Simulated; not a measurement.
# A AlN/MgO heterostructure: alignment and tunnelling, part 4 of 5

Wanted: offsets, T(E) and decay with thickness for AlN/MgO. The lead is AlN rock salt(001) and the layer set into it MgO rock salt(001), on a common net of side 2.942 Å (+2.2 % and -2.1 % against typed lattice constants near PBE's). Layer spacings come from each crystal relaxed along the normal on that net, and the joins take the mean spacing. The first steps treat the bulk crystals alone. r2SCAN has lattice constants of its own, so the true strain differs.

r2SCAN DFT, plane waves, PAW files (the session's first sound run).

So far, slowest decay in the lead, at its filling level (Å⁻¹): step 6 (transmission through the layer, stack AlN 9 / MgO 1 …) 0.374.

## (10) Transmission through the layer, stack AlN 9 / MgO 7, barrier thickness 14.74 Å

Level of this step: r2SCAN DFT, plane waves, PAW files; ballistic transmission by layer matching, the first crystal as both leads.

System of this step: AlN (9) / MgO (7). The cell holds 32 atoms: 9 N, 9 Al, 7 O and 7 Mg. Its edges and angles: a = 2.942 Å, b = 2.942 Å, c = 32.592 Å, α = 90.0°, β = 90.0°, γ = 90.0°. Regions: 0: AlN, 18 atoms (9 N and 9 Al); 1: MgO, 14 atoms (7 O and 7 Mg). The structure's axis is c.

A thicker layer on the same net, with the same lead.

input.yaml

```yaml
crystal:
  lattice:
    - [2.942, 0.0, 0.0]
    - [0.0, 2.942, 0.0]
    - [0.0, 0.0, 32.5919211966]
  atoms:
    - { symbol: "N", position: [0.0, 0.0, 0.0] }
    - { symbol: Al, position: [0.5, 0.5, 0.0] }
    - { symbol: "N", position: [0.5, 0.5, 0.0606105795] }
    - { symbol: Al, position: [0.0, 0.0, 0.0606105795] }
    - { symbol: "N", position: [0.0, 0.0, 0.1212211591] }
    - { symbol: Al, position: [0.5, 0.5, 0.1212211591] }
    - { symbol: "N", position: [0.5, 0.5, 0.1818317386] }
    - { symbol: Al, position: [0.0, 0.0, 0.1818317386] }
    - { symbol: "N", position: [0.0, 0.0, 0.2424423182] }
    - { symbol: Al, position: [0.5, 0.5, 0.2424423182] }
    - { symbol: "N", position: [0.5, 0.5, 0.3030528977] }
    - { symbol: Al, position: [0.0, 0.0, 0.3030528977] }
    - { symbol: "N", position: [0.0, 0.0, 0.3636634772] }
    - { symbol: Al, position: [0.5, 0.5, 0.3636634772] }
    - { symbol: "N", position: [0.5, 0.5, 0.4242740568] }
    - { symbol: Al, position: [0.0, 0.0, 0.4242740568] }
    - { symbol: "N", position: [0.0, 0.0, 0.4848846363] }
    - { symbol: Al, position: [0.5, 0.5, 0.4848846363] }
    - { symbol: O, position: [0.5, 0.5, 0.5476545535] }
    - { symbol: Mg, position: [0.0, 0.0, 0.5476545535] }
    - { symbol: O, position: [0.0, 0.0, 0.6125838084] }
    - { symbol: Mg, position: [0.5, 0.5, 0.6125838084] }
    - { symbol: O, position: [0.5, 0.5, 0.6775130633] }
    - { symbol: Mg, position: [0.0, 0.0, 0.6775130633] }
    - { symbol: O, position: [0.0, 0.0, 0.7424423182] }
    - { symbol: Mg, position: [0.5, 0.5, 0.7424423182] }
    - { symbol: O, position: [0.5, 0.5, 0.807371573] }
    - { symbol: Mg, position: [0.0, 0.0, 0.807371573] }
    - { symbol: O, position: [0.0, 0.0, 0.8723008279] }
    - { symbol: Mg, position: [0.5, 0.5, 0.8723008279] }
    - { symbol: O, position: [0.5, 0.5, 0.9372300828] }
    - { symbol: Mg, position: [0.0, 0.0, 0.9372300828] }
kpoints:
  mp_grid: { grid: [8, 8, 1] }
scf:
  occupations: { method: fixed }
  max_iter: 120
hamiltonian:
  xc: r2scan
output:
  eigenvalues: true
  dos: { projected: true, e_range: [-5, 7], de: 0.05 }
  transmission:
    leads: [[8, 10]]
    kpoints: [[0.0, 0.0]]
    e_range: [-1.5, 6.8]
    de: 0.1
  write_potential: true
  write_density: true
  volumetric_format: npy
checkpoint:
  write: b7.run
  compress: false
  write_wavefunctions: false
```

Started as:

```bash
$ dft run input.yaml --threads 4 --pin off --max-ram 8192MiB --backend cpu --events-out ev --progress --plain --runs-dir out
```

Numbers of over 12 decimals in the logs are rounded to 6 here.

The program printed:

```text
[...]
Crystal: 32 atoms, lattice volume = 282.095 Å³
Basis set: ecut = 500 eV, 7175 PW (Γ), exchange–correlation on 96×96×960 points (64 copies of the dense FFT grid, shifted against one another)
Bands: 124, of which v1, the nominal top of the filled ones, is band 92 counted from 1 (91 counted from 0)
Symmetry: 16 space group operations
[...]
k-points: 15 of 64
[...]
k-point 14: bands = [... 88 lower, 7.8738, 7.9095, 8.0727, 8.0727, 15.8432, 16.0552, 16.2189, 16.8203, ... 28 higher]
--- Transmission ---
  basis      : 89 plane waves across, 48 finite elements along
  points     : 1, as listed
[...]
channels       : 0.000000e0 a spin
[...]
slowest decay  : 0.3534 /Å at (0.0000, 0.0000)
  junction   : crystal 0 to crystal 0, 8.19 to 38.81 Å
    transmission   : 0.000000e0 a spin
[...]
[key lines of the parts left out:]
SCF converged after 8 iterations
Free energy (F): -25840.898623 eV
Fermi energy:    10.627589 eV
```

Elapsed: 20 s, on 4 threads of Arm Neoverse V2, shared host; peak memory 1.9 GiB.

One spin. Table of transmission, mean over the listed wavevectors by energy, zero at the highest filled level on the SCF mesh:

```tsv
energy (eV)	transmission, mean over the listed wavevectors
-1.50	5.0e-4
-1.20	2.3e-4
-0.90	1.1e-4
-0.60	3.8e-5
-0.40	9.8e-6
-0.10	1.7e-11
0.00	7.2e-12
0.20	0
0.50	0
0.80	0
1.10	0
1.40	0
1.60	0
1.90	0
2.20	0
2.50	0
2.80	0
3.10	0
3.40	0
3.70	0
3.90	0
4.20	0
4.50	0
4.80	0
5.10	0.451
5.40	0.0226
5.70	0.161
5.80	0.797
5.90	0.470
6.20	0.937
6.40	1.000
6.50	0.985
6.80	0.922
```

At the listed wavevectors the lead's channels close after +0.00 eV and open again at +4.90 eV (grid energies). At +5.10 eV, 0.2 eV over the upper of these grid energies, the mean transmission is 0.45, and at -0.20 eV it is 3.0e-11. In the worse lead the potential repeats within 0.1 meV, which the program lets pass.

## (11) Side by side

Times are for 4 threads of Arm Neoverse V2, shared host. The series side by side:

```tsv
no.	barrier thickness (Å)	potential step in the lower lead (meV)	time	memory (GiB)
1	2.05	0.1	7.4 s	1.0
2	4.16	0.1	12 s	1.2
3	8.39	0.1	18 s	1.5
4	10.51	0.1	15 s	1.6
5	14.74	0.1	20 s	1.9
```

The runs together. Table of transmission, mean over the listed wavevectors by energy, zero at the highest filled level on the SCF mesh:

```tsv
energy (eV)	2.05	4.16	8.39	10.51	14.74
-1.500	1.07	0.316	0.0254	0.00687	5.0e-4
-1.000	0.918	0.203	0.0111	0.00258	1.4e-4
-0.500	0.495	0.0603	0.00237	5.0e-4	2.3e-5
0.000	0.0383	9.6e-4	5.4e-7	1.3e-8	7.2e-12
0.500	0	0	0	0	0
1.000	0	0	0	0	0
1.500	0	0	0	0	0
2.000	0	0	0	0	0
2.500	0	0	0	0	0
3.000	0	0	0	0	0
3.500	0	0	0	0	0
4.000	0	0	0	0	0
4.500	0	0	0	0	0
5.000	0.630	0.00516	0.00635	0.00241	0.00553
5.100	0.874	0.00978	0.110	0.00361	0.451
5.200	0.359	0.0162	0.264	0.00566	0.0509
5.500	0.0396	0.0666	0.0428	0.0457	0.0306
5.700	0.0115	0.229	0.0806	0.747	0.161
6.000	0.950	0.940	0.999	0.719	0.764
6.400	1.48	1.02	0.968	0.999	1.000
6.500	1.51	1.04	0.978	0.984	0.985
```

## (12) Band offsets

This step: Band offsets by the line-up of averaged potentials, r2SCAN DFT, plane waves, PAW files.

The middles of both crystals in the thickest stack are taken as bulk-like. The averaged potential there ties each bulk run's band edges to one scale.

align.yaml

```yaml
offset:
  left: { bulk: { run: AlN.run }, window: [6.455, 10.406], period: 1.9754 }
  right: { bulk: { run: MgO.run }, window: [22.575, 26.808], period: 2.1162 }
  interface: { run: b7.run, axis: 3 }
```

Started as:

```bash
$ dft align-bands align.yaml -- --threads 4 --pin off
```

The program printed:

```text
valence offset -2.802 eV, conduction offset -1.759 eV (right less left)
  left: levels by r2scan on the potential of r2scan; from 6.46 to 10.41 Å its average varies by 0.0001 eV and climbs by +0.0000; the bulk's density to 0.00 %
  right: levels by r2scan on the potential of r2scan; from 22.57 to 26.81 Å its average varies by 0.0006 eV and climbs by -0.0005; the bulk's density to 0.00 %
  line-up -1.1626 eV
```

Wall time 0.07 s (4 threads).

Numbers from this step:

- valence-band offset: -2.802 eV
- conduction-band offset: -1.759 eV
- line-up of the mean potentials: -1.163 eV
- climb of the potential across the left window: 3.43e-5 eV
- climb of the potential across the right window: -5.35e-4 eV

The valence offset is -2.80 eV. Inside the windows the averaged potential varies by 6.0e-4 eV at most, within the program's limit of 0.03 eV. By hand: the valence edge lies +6.584 eV from the mean potential in the first crystal and +4.945 eV in the second, and the means differ by -1.163 eV across the join, so the offset is (+4.945) − (+6.584) + (-1.163) = -2.802 eV.

## (13) The alignment as a diagram

This step: Band alignment, r2SCAN DFT, plane waves, PAW files.

No new run: the edges on one scale.

Band alignment, in eV, zero at the valence edge of the left side:

```tsv
	conduction bottom	valence top
AlN (r2SCAN)	4.76	0.00
MgO (r2SCAN)	3.00	-2.80
```

## (14) Relaxing the interfaces

This step: r2SCAN DFT, plane waves, PAW files.

System of this step: AlN (9) / MgO (2). The cell holds 22 atoms: 9 N, 9 Al, 2 O and 2 Mg. Cell: a = 2.942 Å, b = 2.942 Å, c = 22.109 Å, α = 86.2°, β = 86.2°, γ = 90.0°. Regions: 0: AlN, 18 atoms (9 N and 9 Al); 1: MgO, 4 atoms (2 O and 2 Mg). The structure's axis is c.

The stack is relaxed at a fixed cell, since the spacings at the joins were only estimated. The total length stays as laid. The atoms in the middle of the lead are held.

input.yaml

```yaml
crystal:
  lattice:
    - [2.942, 0.0, 0.0]
    - [0.0, 2.942, 0.0]
    - [1.471, 1.471, 22.011075405]
  atoms:
    - { symbol: "N", position: [0.0, 0.0, 0.0] }
    - { symbol: Al, position: [0.5, 0.5, 0.0] }
    - { symbol: "N", position: [0.4551267897, 0.4551267897, 0.0897464206] }
    - { symbol: Al, position: [-0.0448732103, -0.0448732103, 0.0897464206] }
    - { symbol: "N", position: [-0.0897464206, -0.0897464206, 0.1794928413] }
    - { symbol: Al, position: [0.4102535794, 0.4102535794, 0.1794928413] }
    - { symbol: "N", position: [0.365380369, 0.365380369, 0.2692392619] }
    - { symbol: Al, position: [-0.134619631, -0.134619631, 0.2692392619] }
    - { symbol: "N", position: [-0.1794928413, -0.1794928413, 0.3589856826] }
    - { symbol: Al, position: [0.3205071587, 0.3205071587, 0.3589856826] }
    - { symbol: "N", position: [0.2756339484, 0.2756339484, 0.4487321032] }
    - { symbol: Al, position: [-0.2243660516, -0.2243660516, 0.4487321032] }
    - { symbol: "N", position: [-0.2692392619, -0.2692392619, 0.5384785238] }
    - { symbol: Al, position: [0.2307607381, 0.2307607381, 0.5384785238] }
    - { symbol: "N", position: [0.1858875278, 0.1858875278, 0.6282249445] }
    - { symbol: Al, position: [-0.3141124722, -0.3141124722, 0.6282249445] }
    - { symbol: "N", position: [-0.3589856826, -0.3589856826, 0.7179713651] }
    - { symbol: Al, position: [0.1410143174, 0.1410143174, 0.7179713651] }
    - { symbol: O, position: [0.0945424355, 0.0945424355, 0.810915129] }
    - { symbol: Mg, position: [-0.4054575645, -0.4054575645, 0.810915129] }
    - { symbol: O, position: [-0.4535281181, -0.4535281181, 0.9070562361] }
    - { symbol: Mg, position: [0.0464718819, 0.0464718819, 0.9070562361] }
kpoints:
  mp_grid: { grid: [8, 8, 1] }
scf:
  occupations: { method: fixed }
  max_iter: 120
hamiltonian:
  xc: r2scan
output:
  eigenvalues: false
  forces: true
relax:
  f_tol: 0.03
  max_steps: 40
  constraints: [{ sites: [2, 3, 4, 5, 6, 7, 8, 9, 10, 11, 12, 13, 14, 15] }]
```

Started as:

```bash
$ dft run input.yaml --threads 4 --pin off --max-ram 8192MiB --backend cpu --events-out ev --progress --plain --runs-dir out
```

The program printed:

```text
[...]
settings of this run that can trade accuracy for cost: output.eigenvalues: false. Do not mix this run's numbers with those of runs without the same settings; the input reference describes each key
[...]
Crystal: 22 atoms, lattice volume = 190.514 Å³
Basis set: ecut = 500 eV, 4861 PW (Γ), exchange–correlation on 96×96×648 points (64 copies of the dense FFT grid, shifted against one another)
Bands: 74, of which v1, the nominal top of the filled ones, is band 52 counted from 1 (51 counted from 0)
Symmetry: 4 space group operations
k-points: 21 of 64
[...]
SCF iter   1: F=—  HF=-13347.948964 eV  |F-HF|=—  |Δ(HF+E_count)|=         —  Δρ=8.04e-3  dr2=1.26e-1  dr2_τ=1.51e0  ethr=1.77e-3  ⟨swp⟩=6.2  Hψ=5566  notcnv=0  defer=391
[...]
SCF iter   6: F=-13349.247321 eV  HF=-13349.247323 eV  |F-HF|=1.23e-6  |Δ(HF+E_count)|=   2.57e-6  Δρ=5.73e-5  dr2=4.18e-6  dr2_τ=7.75e-7  ethr=2.16e-8  ⟨swp⟩=4.0  Hψ=4410  notcnv=0
SCF 1 converged in 6 iterations: F = -13349.247321 eV  dr2 = 4.18e-6
[...]
relax step   1: F+E_penalty+E_count = -13349.24732127 eV  Δ(F+E_penalty+E_count) = +0.000e0 eV  max|allowed force component| = 2.450e-1 eV/Å  Δτ_max = 0.0000 Å  (6 SCF iters, dr2 threshold 2.25e-5 eV, accepted)
[...]
SCF iter   3: F=-13349.250762 eV  HF=-13349.250761 eV  |F-HF|=9.52e-7  |Δ(HF+E_count)|=   1.16e-5  Δρ=4.47e-5  dr2=2.57e-6  dr2_τ=4.33e-7  ethr=3.61e-9  ⟨swp⟩=3.0  Hψ=5832  notcnv=0
SCF 2 converged in 3 iterations: F = -13349.250762 eV  dr2 = 2.57e-6
relax step   2: F+E_penalty+E_count = -13349.25076178 eV  Δ(F+E_penalty+E_count) = -3.441e-3 eV  max|allowed force component| = 1.080e-1 eV/Å  Δτ_max = 0.0056 Å  (3 SCF iters, dr2 threshold 3.75e-6 eV, accepted)
SCF iter   1: F=—  HF=-13349.252400 eV  |F-HF|=—  |Δ(HF+E_count)|=         —  Δρ=6.05e-4  dr2=1.15e-3  dr2_τ=1.72e-3  ethr=6.25e-6  ⟨swp⟩=4.5  Hψ=2925  notcnv=0  defer=163
[...]
SCF iter   5: F=-13349.252344 eV  HF=-13349.252344 eV  |F-HF|=5.11e-8  |Δ(HF+E_count)|=   2.69e-7  Δρ=6.56e-6  dr2=7.77e-8  dr2_τ=1.29e-8  ethr=9.62e-11  ⟨swp⟩=4.0  Hψ=4661  notcnv=0
SCF 3 converged in 5 iterations: F = -13349.252344 eV  dr2 = 7.77e-8
relax step   3: F+E_penalty+E_count = -13349.25234394 eV  Δ(F+E_penalty+E_count) = -1.582e-3 eV  max|allowed force component| = 5.356e-2 eV/Å  Δτ_max = 0.0055 Å  (5 SCF iters, accepted)
SCF iter   1: F=—  HF=-13349.252432 eV  |F-HF|=—  |Δ(HF+E_count)|=         —  Δρ=1.41e-4  dr2=1.47e-4  dr2_τ=3.02e-4  ethr=1.48e-6  ⟨swp⟩=4.1  Hψ=2815  notcnv=0  defer=162
[...]
SCF iter   5: F=-13349.252556 eV  HF=-13349.252556 eV  |F-HF|=2.19e-9  |Δ(HF+E_count)|=   1.48e-8  Δρ=3.63e-6  dr2=1.51e-8  dr2_τ=4.26e-9  ethr=9.62e-11  ⟨swp⟩=4.0  Hψ=4522  notcnv=0
SCF 4 converged in 5 iterations: F = -13349.252556 eV  dr2 = 1.51e-8
relax step   4: F+E_penalty+E_count = -13349.25255567 eV  Δ(F+E_penalty+E_count) = -2.117e-4 eV  max|allowed force component| = 9.741e-3 eV/Å  Δτ_max = 0.0023 Å  (5 SCF iters, accepted)
[...]
SCF iter   2: F=-13349.252556 eV  HF=-13349.252556 eV  |F-HF|=9.64e-10  |Δ(HF+E_count)|=   2.34e-9  Δρ=1.78e-6  dr2=3.25e-9  dr2_τ=3.49e-10  ethr=1.44e-11  ⟨swp⟩=3.0  Hψ=3652  notcnv=0
SCF 5 converged in 2 iterations: F = -13349.252556 eV  dr2 = 3.25e-9
SCF converged after 2 iterations
Free energy (F): -13349.252556 eV
[...]
Internal energy: -13349.252556 eV  (E = F + TS)
E sigma→0 (E₀):  -13349.252556 eV
Fermi energy:    10.597121 eV
[...]
--- Forces (eV/Å), atoms counted from 1 ---
  atom   1  N     -0.00000040    -0.00000040     0.00571966
  atom   2  Al     0.00000047     0.00000047    -0.00617258
  atom   3  N     -0.00000202    -0.00000202     0.05903098
  atom   4  Al    -0.00000049    -0.00000049     0.05833594
  atom   5  N      0.00000489     0.00000489     0.00330655
  atom   6  Al     0.00000032     0.00000032    -0.00331230
  atom   7  N     -0.00000243    -0.00000243    -0.00014366
  atom   8  Al     0.00000041     0.00000041     0.00032097
  atom   9  N      0.00000000     0.00000000     0.00000000
  atom  10  Al     0.00000000     0.00000000     0.00000000
  atom  11  N      0.00000243     0.00000243     0.00014366
  atom  12  Al    -0.00000041    -0.00000041    -0.00032097
  atom  13  N     -0.00000489    -0.00000489    -0.00330655
  atom  14  Al    -0.00000032    -0.00000032     0.00331230
  atom  15  N      0.00000202     0.00000202    -0.05903098
  atom  16  Al     0.00000049     0.00000049    -0.05833594
  atom  17  N      0.00000040     0.00000040    -0.00571966
  atom  18  Al    -0.00000047    -0.00000047     0.00617258
  atom  19  O     -0.00000022    -0.00000022     0.00975044
  atom  20  Mg    -0.00000036    -0.00000036    -0.00030012
  atom  21  O      0.00000022     0.00000022    -0.00975044
  atom  22  Mg     0.00000036     0.00000036     0.00030012
  max |Σ_I F_I| component: 7.91e-18 eV/Å
--- Relaxed structure (4 steps of the walk, 4 accepted, 0 SCFs on fresh bases) ---
  F+E_penalty+E_count = -13349.25255567 eV   max|allowed force component| = 9.741e-3 eV/Å
  atoms:
    - { symbol: N, position: [-0.000171981, -0.000171981, 0.000343784] }
    - { symbol: Al, position: [0.499738, 0.499738, 0.000524017] }
    - { symbol: N, position: [0.455127, 0.455127, 0.089746] }
    - { symbol: Al, position: [-0.044873, -0.044873, 0.089746] }
    - { symbol: N, position: [-0.089746, -0.089746, 0.179493] }
    - { symbol: Al, position: [0.410254, 0.410254, 0.179493] }
    - { symbol: N, position: [0.365380, 0.365380, 0.269239] }
    - { symbol: Al, position: [-0.134620, -0.134620, 0.269239] }
    - { symbol: N, position: [-0.179493, -0.179493, 0.358986] }
    - { symbol: Al, position: [0.320507, 0.320507, 0.358986] }
    - { symbol: N, position: [0.275634, 0.275634, 0.448732] }
    - { symbol: Al, position: [-0.224366, -0.224366, 0.448732] }
    - { symbol: N, position: [-0.269239, -0.269239, 0.538479] }
    - { symbol: Al, position: [0.230761, 0.230761, 0.538479] }
    - { symbol: N, position: [0.185888, 0.185888, 0.628225] }
    - { symbol: Al, position: [-0.314112, -0.314112, 0.628225] }
    - { symbol: N, position: [-0.358814, -0.358814, 0.717628] }
    - { symbol: Al, position: [0.141276, 0.141276, 0.717447] }
    - { symbol: O, position: [0.094587, 0.094587, 0.810827] }
    - { symbol: Mg, position: [-0.405677, -0.405677, 0.811354] }
    - { symbol: O, position: [-0.453572, -0.453572, 0.907144] }
    - { symbol: Mg, position: [0.046691, 0.046691, 0.906618] }
[...]
```

It took 24 s on 4 threads; peak memory 1.2 GiB; 95 s of CPU time.

Relaxation path:

```tsv
step	energy less that of the first step (eV)	largest force component (eV/Å)
1	0.0000	0.2450
2	-0.0034	0.1080
3	-0.0050	0.0536
4	-0.0052	0.0097
```

The atoms that moved most (Å):

```tsv
atom	dx	dy	dz	length
Al2	0.000	0.000	0.012	0.012
Al18	0.000	0.000	-0.012	0.012
Mg20	0.000	0.000	0.010	0.010
Mg22	0.000	0.000	-0.010	0.010
N1	0.000	0.000	0.008	0.008
N17	0.000	0.000	-0.008	0.008
```

The relaxed structure:

```xyz
22
Lattice="2.9420 0.0000 0.0000 0.0000 2.9420 0.0000 1.4710 1.4710 22.0111" Properties=species:S:1:pos:R:3 pbc="T T T"
N     0.0000    0.0000    0.0076
Al    1.4710    1.4710    0.0115
N     1.4710    1.4710    1.9754
Al    0.0000    0.0000    1.9754
N     0.0000    0.0000    3.9508
Al    1.4710    1.4710    3.9508
N     1.4710    1.4710    5.9262
Al    0.0000    0.0000    5.9262
N     0.0000    0.0000    7.9017
Al    1.4710    1.4710    7.9017
N     1.4710    1.4710    9.8771
Al    0.0000    0.0000    9.8771
N     0.0000    0.0000   11.8525
Al    1.4710    1.4710   11.8525
N     1.4710    1.4710   13.8279
Al    0.0000    0.0000   13.8279
N     0.0000    0.0000   15.7958
Al    1.4710    1.4710   15.7918
O     1.4710    1.4710   17.8472
Mg    0.0000    0.0000   17.8588
O     0.0000    0.0000   19.9672
Mg    1.4710    1.4710   19.9556
```

This step gave:

- free energy: -13349.2526 eV
- Fermi energy: 10.60 eV

The largest force component on a free atom ends at 0.0097 eV/Å.

[end of part 4 of 5]

[Logs are printed without paths, hosts, clocks, repeated set-up lines and the standing remarks that a program may print on its own settings, such as how far it seeks lower states.]

[Hosts, paths, dates, database ids (printed as entryN), source tags and the programs' standing remarks are cut or masked in the printed files.]
